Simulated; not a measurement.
# Transmission past a defect: (2,2) C nanotube, F placed on top of one C

What does the defect do to the conductance?

Program: an electronic-structure code. Level of theory: DFT PBE, plane waves, PAW; relaxation of a wire's period, in the first sound run; inputs show where later runs differ. Results are calculated unless marked as measured.

**1. The starting structure**

The cell holds 8 atoms: 8 C. Its edges and angles: a = 9.512 Å, b = 9.512 Å, c = 2.460 Å, α = 90.0°, β = 90.0°, γ = 90.0°. Vacuum lies along a and b. The structure's axis is c.

**2. Relaxation of atoms and period**

Band widths follow the bond lengths, so the wire is relaxed first. The atoms and the third cell vector are free; the box across stays fixed as vacuum. A Fermi-Dirac smearing is set since the result may be a metal. The pressure printed is a third of the stress's trace over the whole box, vacuum included; only the stress along the axis is relaxed.

The input, input.yaml:

```yaml
crystal:
  lattice:
    - [9.512, 0.0, 0.0]
    - [0.0, 9.512, 0.0]
    - [0.0, 0.0, 2.4595121467]
  atoms:
    - { symbol: C, position: [0.571278403, 0.623457807, 0.0] }
    - { symbol: C, position: [0.642556795, 0.500000012, 0.0] }
    - { symbol: C, position: [0.376542217, 0.571278403, 0.5] }
    - { symbol: C, position: [0.500000012, 0.642556795, 0.5] }
    - { symbol: C, position: [0.500000012, 0.35744323, 0.5] }
    - { symbol: C, position: [0.623457807, 0.428721621, 0.5] }
    - { symbol: C, position: [0.35744323, 0.500000012, 0.0] }
    - { symbol: C, position: [0.428721621, 0.376542217, 0.0] }
kpoints:
  mp_grid: { grid: [1, 1, 33] }
scf:
  occupations: { method: fermi_dirac, width: 0.05 }
hamiltonian:
  xc: pbe
relax:
  cell: { fix: [a, b, alpha, beta, gamma] }
  max_steps: 60
```

The run is started by

```console
$ dft run input.yaml --threads 8 --pin off --max-ram 16384MiB --backend cpu --events-out ev --progress --plain --runs-dir out
```

Numbers of over 12 decimals in the logs are rounded to 6 here.

The log of the run:

```text
Engine: dft, aarch64-unknown-linux-gnu
Pseudopotentials: kind: paw
Pseudopotential: C, paw, valence charge 4, recommended cutoff 420 eV (normal), C.paw
Functional definition: PBE
  parameter kappa = 0.804
  parameter beta = 0.066725
  exchange = pbe_x(kappa = kappa, mu = beta*pi^2/3)
  correlation = pbe_c(beta = beta)
Crystal: 8 atoms, lattice volume = 222.532 Å³
Basis set: ecut = 420 eV, 4313 PW (Γ), exchange–correlation on 128×128×36 points (8 copies of the dense FFT grid, shifted against one another)
Bands: 24, of which v1, the nominal top of the filled ones, is band 16 counted from 1 (15 counted from 0)
Symmetry: 8 space group operations
Space group: P42/m (ITA 84), of the structure as read, at distance tolerance 6.1e-5 Å
k-points: 17 of 33
Non-local potential: C, projectors of the file, l = 0: 2, l = 1: 2, l = 2: 1
PAW form: soft (Blöchl's): semilocal exchange-correlation on the pseudo side does not see the compensation charge
PAW one-centre angular grid: C, 110 points (default); XC on 64 Gauss nodes
Initial density: superposition of atomic densities (neutral atoms: chi_scale 0, normalization atom), corrected by the library's trained network
Initial wavefunctions: pseudopotential atomic-orbital guess
Functional: x = pbe(κ = 0.804, μ = 0.219515), c = pbe(β = 0.066725)
SCF iter   1: F=—  HF=-1997.910842 eV  |F-HF|=—  |Δ(HF+E_count)|=         —  Δρ=7.48e-3  dr2=6.67e-2  ethr=1.77e-3  ⟨swp⟩=8.4  Hψ=2596  notcnv=0  defer=2
preconditioner: auto → LDOS  [metal: Δε(μ)=0.048 eV  Ē_g=13.894 eV  σ=0.050 eV  W_gap=0.23  n_scr=24 (ndim 8)  ℏωp=14.1 eV  f_vac=0.648  D(μ)=4.13/eV (n_scr^D=20)  β→1.0]
SCF iter   2: F=—  HF=-1997.931699 eV  |F-HF|=—  |Δ(HF+E_count)|=   2.09e-2  Δρ=1.84e-3  dr2=6.65e-3  ethr=2.08e-4  ⟨swp⟩=3.9  Hψ=984  notcnv=0  defer=43
SCF iter   3: F=—  HF=-1997.931916 eV  |F-HF|=—  |Δ(HF+E_count)|=   2.17e-4  Δρ=9.83e-4  dr2=4.31e-3  ethr=2.08e-5  ⟨swp⟩=2.3  Hψ=732  notcnv=0  defer=43
SCF iter   4: F=—  HF=-1997.931031 eV  |F-HF|=—  |Δ(HF+E_count)|=   8.85e-4  Δρ=3.49e-4  dr2=3.02e-4  ethr=1.35e-5  ⟨swp⟩=2.2  Hψ=597  notcnv=0  defer=43
SCF iter   5: F=—  HF=-1997.931024 eV  |F-HF|=—  |Δ(HF+E_count)|=   6.82e-6  Δρ=1.18e-4  dr2=5.83e-5  ethr=9.45e-7  ⟨swp⟩=2.5  Hψ=656  notcnv=0  defer=43
SCF iter   6: F=—  HF=-1997.931209 eV  |F-HF|=—  |Δ(HF+E_count)|=   1.85e-4  Δρ=2.31e-5  dr2=2.00e-6  ethr=1.82e-7  ⟨swp⟩=2.4  Hψ=642  notcnv=0  defer=43
SCF iter   7: F=-1997.931209 eV  HF=-1997.931209 eV  |F-HF|=3.82e-8  |Δ(HF+E_count)|=   1.36e-7  Δρ=3.46e-6  dr2=4.25e-8  ethr=3.13e-10  ⟨swp⟩=4.0  Hψ=1907  notcnv=0
SCF 1 converged in 7 iterations: F = -1997.931209 eV  dr2 = 4.25e-8
  greatest PAW one-centre occupation: 0.686 electrons in one spin orbital (limit 2), on the C atom at site 6 (counted from 0), in its partial waves of l = 0
relax step   1: F+E_penalty+E_count = -1997.93120887 eV  Δ(F+E_penalty+E_count) = +0.000e0 eV  max|allowed force component| = 2.184e0 eV/Å  Δτ_max = 0.0000 Å  P = +11.259 GPa  Ω = 222.532 Å³  fix = [a, b, alpha, beta, gamma]  reactions: a +8.410, b +8.410 GPa  (7 SCF iters, dr2 threshold 1.00e-7 eV, accepted)
Crystal: 8 atoms, lattice volume = 228.277 Å³
Basis set: ecut = 420 eV, 4441 PW (Γ), exchange–correlation on 128×128×36 points (8 copies of the dense FFT grid, shifted against one another)
Initial density: handed on by an earlier stage of this run
Initial wavefunctions: those handed on with the density
iter 1 solved again at ethr=1.44e-3 eV; its pass at ethr=3.10e-3 eV (dr2=4.61e-1 eV) is discarded
SCF iter   1: F=—  HF=-1998.874471 eV  |F-HF|=—  |Δ(HF+E_count)|=         —  Δρ=1.24e-2  dr2=4.40e-1  ethr=1.44e-3  ⟨swp⟩=1.2  Hψ=2217  notcnv=0
preconditioner: auto → LDOS  [metal: Δε(μ)=0.015 eV  Ē_g=13.067 eV  σ=0.050 eV  W_gap=0.07  n_scr=24 (ndim 8)  ℏωp=13.9 eV  f_vac=0.646  D(μ)=3.65/eV (n_scr^D=20)  β→1.0]
SCF iter   2: F=—  HF=-1998.802493 eV  |F-HF|=—  |Δ(HF+E_count)|=   7.20e-2  Δρ=8.65e-3  dr2=1.99e-1  ethr=1.38e-3  ⟨swp⟩=2.9  Hψ=801  notcnv=0
SCF iter   3: F=—  HF=-1998.761347 eV  |F-HF|=—  |Δ(HF+E_count)|=   4.11e-2  Δρ=1.80e-3  dr2=1.38e-2  ethr=6.22e-4  ⟨swp⟩=2.5  Hψ=791  notcnv=0  defer=24
SCF iter   4: F=—  HF=-1998.759846 eV  |F-HF|=—  |Δ(HF+E_count)|=   1.50e-3  Δρ=4.96e-4  dr2=1.28e-3  ethr=4.31e-5  ⟨swp⟩=2.1  Hψ=704  notcnv=0  defer=24
SCF iter   5: F=—  HF=-1998.759586 eV  |F-HF|=—  |Δ(HF+E_count)|=   2.60e-4  Δρ=1.01e-4  dr2=5.00e-5  ethr=4.00e-6  ⟨swp⟩=2.2  Hψ=741  notcnv=0  defer=24
SCF iter   6: F=—  HF=-1998.759751 eV  |F-HF|=—  |Δ(HF+E_count)|=   1.65e-4  Δρ=2.24e-5  dr2=1.73e-6  ethr=1.56e-7  ⟨swp⟩=2.2  Hψ=663  notcnv=0  defer=24
SCF iter   7: F=-1998.759752 eV  HF=-1998.759751 eV  |F-HF|=1.27e-7  |Δ(HF+E_count)|=   5.45e-7  Δρ=4.95e-6  dr2=2.55e-8  ethr=2.50e-9  ⟨swp⟩=5.0  Hψ=1521  notcnv=0
SCF 2 converged in 7 iterations: F = -1998.759752 eV  dr2 = 2.55e-8
  greatest PAW one-centre occupation: 0.670 electrons in one spin orbital (limit 2), on the C atom at site 7 (counted from 0), in its partial waves of l = 0
relax step   2: F+E_penalty+E_count = -1998.75975153 eV  Δ(F+E_penalty+E_count) = -8.285e-1 eV  max|allowed force component| = 8.440e-1 eV/Å  Δτ_max = 0.0356 Å  P = +4.146 GPa  Ω = 228.277 Å³  energy of the carried Pulay correction = -5.774e-3 eV  fix = [a, b, alpha, beta, gamma]  reactions: a +2.988, b +2.988 GPa  (7 SCF iters, dr2 threshold 8.00e-7 eV, accepted)
Crystal: 8 atoms, lattice volume = 231.638 Å³
Basis set: ecut = 420 eV, 4537 PW (Γ), exchange–correlation on 128×128×36 points (8 copies of the dense FFT grid, shifted against one another)
iter 1 solved again at ethr=3.68e-4 eV; its pass at ethr=3.10e-3 eV (dr2=1.18e-1 eV) is discarded
SCF iter   1: F=—  HF=-1998.949224 eV  |F-HF|=—  |Δ(HF+E_count)|=         —  Δρ=6.41e-3  dr2=1.14e-1  ethr=3.68e-4  ⟨swp⟩=1.8  Hψ=2060  notcnv=0
preconditioner: auto → LDOS  [metal: Δε(μ)=0.026 eV  Ē_g=12.954 eV  σ=0.050 eV  W_gap=0.13  n_scr=24 (ndim 8)  ℏωp=13.8 eV  f_vac=0.642  D(μ)=4.26/eV (n_scr^D=20)  β→1.0]
SCF iter   2: F=—  HF=-1998.931478 eV  |F-HF|=—  |Δ(HF+E_count)|=   1.77e-2  Δρ=4.67e-3  dr2=5.98e-2  ethr=3.55e-4  ⟨swp⟩=3.2  Hψ=838  notcnv=0
SCF iter   3: F=—  HF=-1998.919719 eV  |F-HF|=—  |Δ(HF+E_count)|=   1.18e-2  Δρ=9.62e-4  dr2=3.87e-3  ethr=1.87e-4  ⟨swp⟩=2.3  Hψ=740  notcnv=0
SCF iter   4: F=—  HF=-1998.919313 eV  |F-HF|=—  |Δ(HF+E_count)|=   4.05e-4  Δρ=2.79e-4  dr2=3.76e-4  ethr=1.21e-5  ⟨swp⟩=2.1  Hψ=759  notcnv=0
SCF iter   5: F=—  HF=-1998.919458 eV  |F-HF|=—  |Δ(HF+E_count)|=   1.45e-4  Δρ=5.96e-5  dr2=2.05e-5  ethr=1.18e-6  ⟨swp⟩=2.2  Hψ=816  notcnv=0  defer=1
[...]
relax step  29: F+E_penalty+E_count = -1998.93764846 eV  Δ(F+E_penalty+E_count) = +4.028e-4 eV  max|allowed force component| = 6.191e-2 eV/Å  Δτ_max = 0.0734 Å  P = -0.284 GPa  Ω = 233.449 Å³  energy of the carried Pulay correction = -1.085e-2 eV  fix = [a, b, alpha, beta, gamma]  (9 SCF iters, rejected (line search))
relax step  30: F+E_penalty+E_count = -1998.93824572 eV  Δ(F+E_penalty+E_count) = -1.945e-4 eV  max|allowed force component| = 1.010e-2 eV/Å  Δτ_max = 0.0306 Å  P = -0.001 GPa  Ω = 233.315 Å³  energy of the carried Pulay correction = -1.072e-2 eV  fix = [a, b, alpha, beta, gamma]  reactions: a -0.030, b -0.030 GPa  (9 SCF iters, accepted)
relax step  31: F+E_penalty+E_count = -1998.93823144 eV  Δ(F+E_penalty+E_count) = +1.428e-5 eV  max|allowed force component| = 2.691e-2 eV/Å  Δτ_max = 0.0365 Å  P = -0.140 GPa  Ω = 233.402 Å³  energy of the carried Pulay correction = -1.080e-2 eV  fix = [a, b, alpha, beta, gamma]  reactions: a -0.156, b -0.156 GPa  (8 SCF iters, dr2 threshold 7.86e-9 eV, accepted)
relax step  32: F+E_penalty+E_count = -1998.93842139 eV  Δ(F+E_penalty+E_count) = -1.899e-4 eV  max|allowed force component| = 1.163e-2 eV/Å  Δτ_max = 0.0031 Å  P = -0.059 GPa  Ω = 233.319 Å³  energy of the carried Pulay correction = -1.072e-2 eV  fix = [a, b, alpha, beta, gamma]  reactions: a -0.089, b -0.089 GPa  (6 SCF iters, dr2 threshold 4.52e-8 eV, accepted)
relax step  33: F+E_penalty+E_count = -1998.93840624 eV  Δ(F+E_penalty+E_count) = +1.514e-5 eV  max|allowed force component| = 1.409e-3 eV/Å  Δτ_max = 0.0046 Å  P = -0.043 GPa  Ω = 233.365 Å³  energy of the carried Pulay correction = -1.077e-2 eV  fix = [a, b, alpha, beta, gamma]  reactions: a -0.062, b -0.062 GPa  (6 SCF iters, dr2 threshold 8.45e-9 eV, accepted)
relax step  34: F+E_penalty+E_count = -1998.95610593 eV  Δ(F+E_penalty+E_count) = -1.770e-2 eV  max|allowed force component| = 7.126e-3 eV/Å  Δτ_max = 0.0000 Å  P = +0.076 GPa  Ω = 233.365 Å³  fix = [a, b, alpha, beta, gamma]  reactions: a +0.009, b +0.009 GPa  stress off target by 2.12e-1 GPa on what of the cell is left free  SCF on the basis re-selected at this cell (its energy is not comparable with the rows above)  (6 SCF iters)
relax step  35: F+E_penalty+E_count = -1998.95598616 eV  Δ(F+E_penalty+E_count) = +1.198e-4 eV  max|allowed force component| = 2.069e-2 eV/Å  Δτ_max = 0.0491 Å  P = -0.088 GPa  Ω = 233.666 Å³  energy of the carried Pulay correction = -3.355e-4 eV  fix = [a, b, alpha, beta, gamma]  reactions: a -0.090, b -0.090 GPa  (7 SCF iters, dr2 threshold 1.12e-7 eV, accepted)
relax step  36: F+E_penalty+E_count = -1998.95594704 eV  Δ(F+E_penalty+E_count) = +3.912e-5 eV  max|allowed force component| = 1.169e-2 eV/Å  Δτ_max = 0.0285 Å  P = +0.015 GPa  Ω = 233.709 Å³  energy of the carried Pulay correction = -3.834e-4 eV  fix = [a, b, alpha, beta, gamma]  reactions: a +0.031, b +0.031 GPa  (7 SCF iters, dr2 threshold 2.67e-8 eV, accepted)
relax step  37: F+E_penalty+E_count = -1998.95607064 eV  Δ(F+E_penalty+E_count) = -1.236e-4 eV  max|allowed force component| = 3.636e-3 eV/Å  Δτ_max = 0.0131 Å  P = -0.005 GPa  Ω = 233.647 Å³  energy of the carried Pulay correction = -3.140e-4 eV  fix = [a, b, alpha, beta, gamma]  reactions: a -0.007, b -0.007 GPa  (7 SCF iters, dr2 threshold 8.54e-9 eV, accepted)
iter 1 solved again at ethr=1.23e-7 eV; its pass at ethr=3.10e-3 eV (dr2=3.95e-5 eV) is discarded
SCF iter   1: F=—  HF=-1998.956084 eV  |F-HF|=—  |Δ(HF+E_count)|=         —  Δρ=4.55e-6  dr2=6.97e-9  ethr=1.23e-7  ⟨swp⟩=4.2  Hψ=3843  notcnv=0
eigensolver tolerance schedule: the retry pair's looser diagonalisation over-reported the residual by 5665.82 of it (diagonalisation noise at 0.29 of the residual, at the tolerance the schedule requests for it); recorded, not acted on — ethr = c·dr2/N_el stays at c = 1.0e-1
preconditioner: auto → LDOS  [metal: Δε(μ)=0.027 eV  Ē_g=13.026 eV  σ=0.050 eV  W_gap=0.13  n_scr=24 (ndim 8)  ℏωp=13.7 eV  f_vac=0.641  D(μ)=3.46/eV (n_scr^D=20)  β→1.0]
SCF iter   2: F=—  HF=-1998.956286 eV  |F-HF|=—  |Δ(HF+E_count)|=   2.02e-4  Δρ=1.10e-6  dr2=1.33e-9  ethr=2.18e-11  ⟨swp⟩=3.6  Hψ=1004  notcnv=0
SCF iter   3: F=—  HF=-1998.956286 eV  |F-HF|=—  |Δ(HF+E_count)|=   1.54e-9  Δρ=3.51e-7  dr2=1.42e-10  ethr=4.17e-12  ⟨swp⟩=2.1  Hψ=682  notcnv=0
SCF iter   4: F=-1998.956286 eV  HF=-1998.956286 eV  |F-HF|=3.21e-11  |Δ(HF+E_count)|=  5.48e-10  Δρ=1.60e-7  dr2=7.61e-11  ethr=1.00e-12  ⟨swp⟩=5.0  Hψ=1485  notcnv=0
SCF 38 converged in 4 iterations: F = -1998.956286 eV  dr2 = 7.61e-11
relax step  38: F+E_penalty+E_count = -1998.95628565 eV  Δ(F+E_penalty+E_count) = -2.150e-4 eV  max|allowed force component| = 3.612e-3 eV/Å  Δτ_max = 0.0000 Å  P = -0.005 GPa  Ω = 233.647 Å³  fix = [a, b, alpha, beta, gamma]  reactions: a -0.008, b -0.008 GPa  stress off target by 2.99e-4 GPa on what of the cell is left free  SCF on the basis re-selected at this cell (its energy is not comparable with the rows above)  (4 SCF iters)
basis re-selected at this cell: Δ(F+E_penalty+E_count) = -2.150e-4 eV, ΔP = +0.000 GPa vs the last step (what re-selecting the basis moved, of the pressure what is left beyond the Pulay correction that the steps carried, after the strain that the cell walked since its last selection, with what the two solves' SCF thresholds leave and, on support functions, any second-order correction that the steps lacked; it is no m [...]
SCF converged after 4 iterations
Free energy (F): -1998.956286 eV
Harris-Foulkes:  -1998.956286 eV  (|F-HF|=3.21e-11)
Internal energy: -1998.929612 eV  (E = F + TS)
E sigma→0 (E₀):  -1998.942949 eV
Entropy (-TS):   -0.026674 eV (-3.334 meV/atom)
Fermi energy:    -0.938375 eV
--- Per-component energies (eV) ---
  E_band       = -319.327797
  E_kinetic    = 720.549902
  E_local      = -6283.096190  (includes V_loc(G=0)·N_el)
  E_nonlocal   = 216.835891
  E_hartree    = 2775.002820
  E_xc         = -380.327771
  E_vxc        = -470.708727  (∫ρ·V_xc dr)
  E_paw        = -793.539364  (= ΣΔE_a)
  E_vpaw       = -52.914028  (= ΣTr[D̂ρ^β])
  E_aug_tail   = 0.000062  (compensation charges beyond the density's cutoff)
  E_ewald      = 1745.645038
  E_smearing   = -0.026674  (= −TS)
  E_closure    = 0.000000  (closes the sum)
  Σ components = -1998.956286   (vs F -1998.956286, Δ=0.00e0)
--- Forces (eV/Å), atoms counted from 1 ---
  atom   1  C      0.00087481     0.00108152     0.00000000
  atom   2  C     -0.00361247     0.00065358     0.00000000
  atom   3  C     -0.00108152     0.00087481     0.00000000
  atom   4  C     -0.00065358    -0.00361247     0.00000000
  atom   5  C      0.00065358     0.00361247     0.00000000
  atom   6  C      0.00108152    -0.00087481     0.00000000
  atom   7  C      0.00361247    -0.00065358     0.00000000
  atom   8  C     -0.00087481    -0.00108152     0.00000000
  max |Σ_I F_I| component: 2.17e-19 eV/Å
--- Stress (GPa, compression-positive) ---
       -0.007841      -0.000000       0.000000
        0.000000      -0.007841       0.000000
        0.000000       0.000000      -0.000299
  P = ⅓ Tr σ = -0.0053 GPa (-0.053 kbar)
--- Relaxed structure (36 steps of the walk, 30 accepted, 2 SCFs on fresh bases) ---
  F+E_penalty+E_count = -1998.95628565 eV   max|allowed force component| = 3.612e-3 eV/Å   (the final SCF, on the basis selected at the relaxed cell)
  cell:  # Å, volume = 233.6468 Å³
    - [9.512, 0, 0.0]
    - [0, 9.512, 0.0]
    - [0.0, 0.0, 2.582356]
  atoms:
    - { symbol: C, position: [0.623207, 0.582077, 0.0] }
    - { symbol: C, position: [0.634051, 0.436873, 0.0] }
    - { symbol: C, position: [0.417923, 0.623207, 0.5] }
    - { symbol: C, position: [0.563127, 0.634051, 0.5] }
    - { symbol: C, position: [0.436873, 0.365949, 0.5] }
    - { symbol: C, position: [0.582077, 0.376793, 0.5] }
    - { symbol: C, position: [0.365949, 0.563127, 0.0] }
    - { symbol: C, position: [0.376793, 0.417923, 0.0] }
```

The job ended after 29 s (8 threads of Arm Neoverse V2, shared host; peak memory 0.65 GiB).

The steps of the relaxation (22 of 38):

| step | energy less that of the first step (eV) | largest force component (eV/Å) | pressure (GPa) | volume (Å³) |
| --- | --- | --- | --- | --- |
| 1 | 0.0000 | 2.1842 | 11.26 | 222.53 |
| 3 | -0.9882 | 0.2639 | 0.54 | 231.64 |
| 5 | -0.9963 | 0.0970 | -0.10 | 234.06 |
| 6 | -0.9991 | 0.0163 | -0.04 | 233.39 |
| 8 | -1.0000 | 0.0105 | -0.03 | 233.34 |
| 10 | -1.0008 | 0.0352 | 0.09 | 233.18 |
| 12 | -1.0014 | 0.0137 | -0.03 | 233.44 |
| 13 | -1.0021 | 0.0408 | -0.18 | 233.45 |
| 15 | -1.0030 | 0.0357 | -0.14 | 233.33 |
| 17 | -1.0045 | 0.0459 | -0.18 | 233.32 |
| 19 | -1.0052 | 0.0396 | 0.03 | 233.40 |
| 20 | -1.0057 | 0.0581 | -0.26 | 233.34 |
| 22 | -1.0062 | 0.0125 | -0.06 | 233.35 |
| 24 | -0.9949 | 0.3431 | 0.77 | 232.59 |
| 26 | -1.0066 | 0.0138 | -0.05 | 233.33 |
| 27 | -1.0063 | 0.0685 | -0.28 | 233.31 |
| 29 | -1.0064 | 0.0619 | -0.28 | 233.45 |
| 31 | -1.0070 | 0.0269 | -0.14 | 233.40 |
| 33 | -1.0072 | 0.0014 | -0.04 | 233.37 |
| 34* | -1.0249 | 0.0071 | 0.08 | 233.37 |
| 36 | -1.0247 | 0.0117 | 0.01 | 233.71 |
| 38* | -1.0251 | 0.0036 | -0.01 | 233.65 |

Relaxation steps marked * repeat the geometry before them on a plane-wave basis chosen anew for their cell, so energy and pressure can jump there. Other such steps can lie between the rows shown. Relaxation steps 9, 11, 23, 24, 27, 29 were tried and not accepted.

Forces are held to the 8 operations that the run works with; a distortion that breaks them can't arise in this run.

| cell as run | before | after | change |
| --- | --- | --- | --- |
| c (Å) | 2.460 | 2.582 | +5.0 % |

The atoms that moved most (Å, along periodic axes as changes of fractional coordinates times the final cell, across vacuum about the mean position):

| atom | dx | dy | dz | length |
| --- | --- | --- | --- | --- |
| C3 | 0.394 | 0.494 | 0.000 | 0.632 |
| C1 | 0.494 | -0.394 | 0.000 | 0.632 |
| C8 | -0.494 | 0.394 | 0.000 | 0.632 |
| C6 | -0.394 | -0.494 | 0.000 | 0.632 |
| C4 | 0.600 | -0.081 | 0.000 | 0.606 |
| C7 | 0.081 | 0.600 | 0.000 | 0.606 |
| C2 | -0.081 | -0.600 | 0.000 | 0.606 |
| C5 | -0.600 | 0.081 | 0.000 | 0.606 |

The relaxed structure:

```cif
data_structure
_symmetry_space_group_name_H-M 'P 1'
_symmetry_Int_Tables_number 1
_cell_length_a 9.5120
_cell_length_b 9.5120
_cell_length_c 2.5824
_cell_angle_alpha 90.000
_cell_angle_beta 90.000
_cell_angle_gamma 90.000
_cell_volume 233.65
loop_
_atom_site_label
_atom_site_type_symbol
_atom_site_fract_x
_atom_site_fract_y
_atom_site_fract_z
_atom_site_occupancy
C1 C 0.62321 0.58208 0.00000 1
C2 C 0.63405 0.43687 0.00000 1
C3 C 0.41792 0.62321 0.50000 1
C4 C 0.56313 0.63405 0.50000 1
C5 C 0.43687 0.36595 0.50000 1
C6 C 0.58208 0.37679 0.50000 1
C7 C 0.36595 0.56313 0.00000 1
C8 C 0.37679 0.41792 0.00000 1
```

This step gave:

```
energy at zero smearing    : -1998.9429 eV
cell length along the wire : 2.582 Å
```

The cell's length comes to 2.582 Å with spin left out.

(Part 1 of 4 ends here.)

[Logs are printed without paths, hosts, clocks, repeated set-up lines and the standing remarks that a program may print on its own settings, such as how far it seeks lower states.]

[Hosts, paths, dates, database ids (printed as entryN), source tags and the programs' standing remarks are cut or masked in the printed files.]
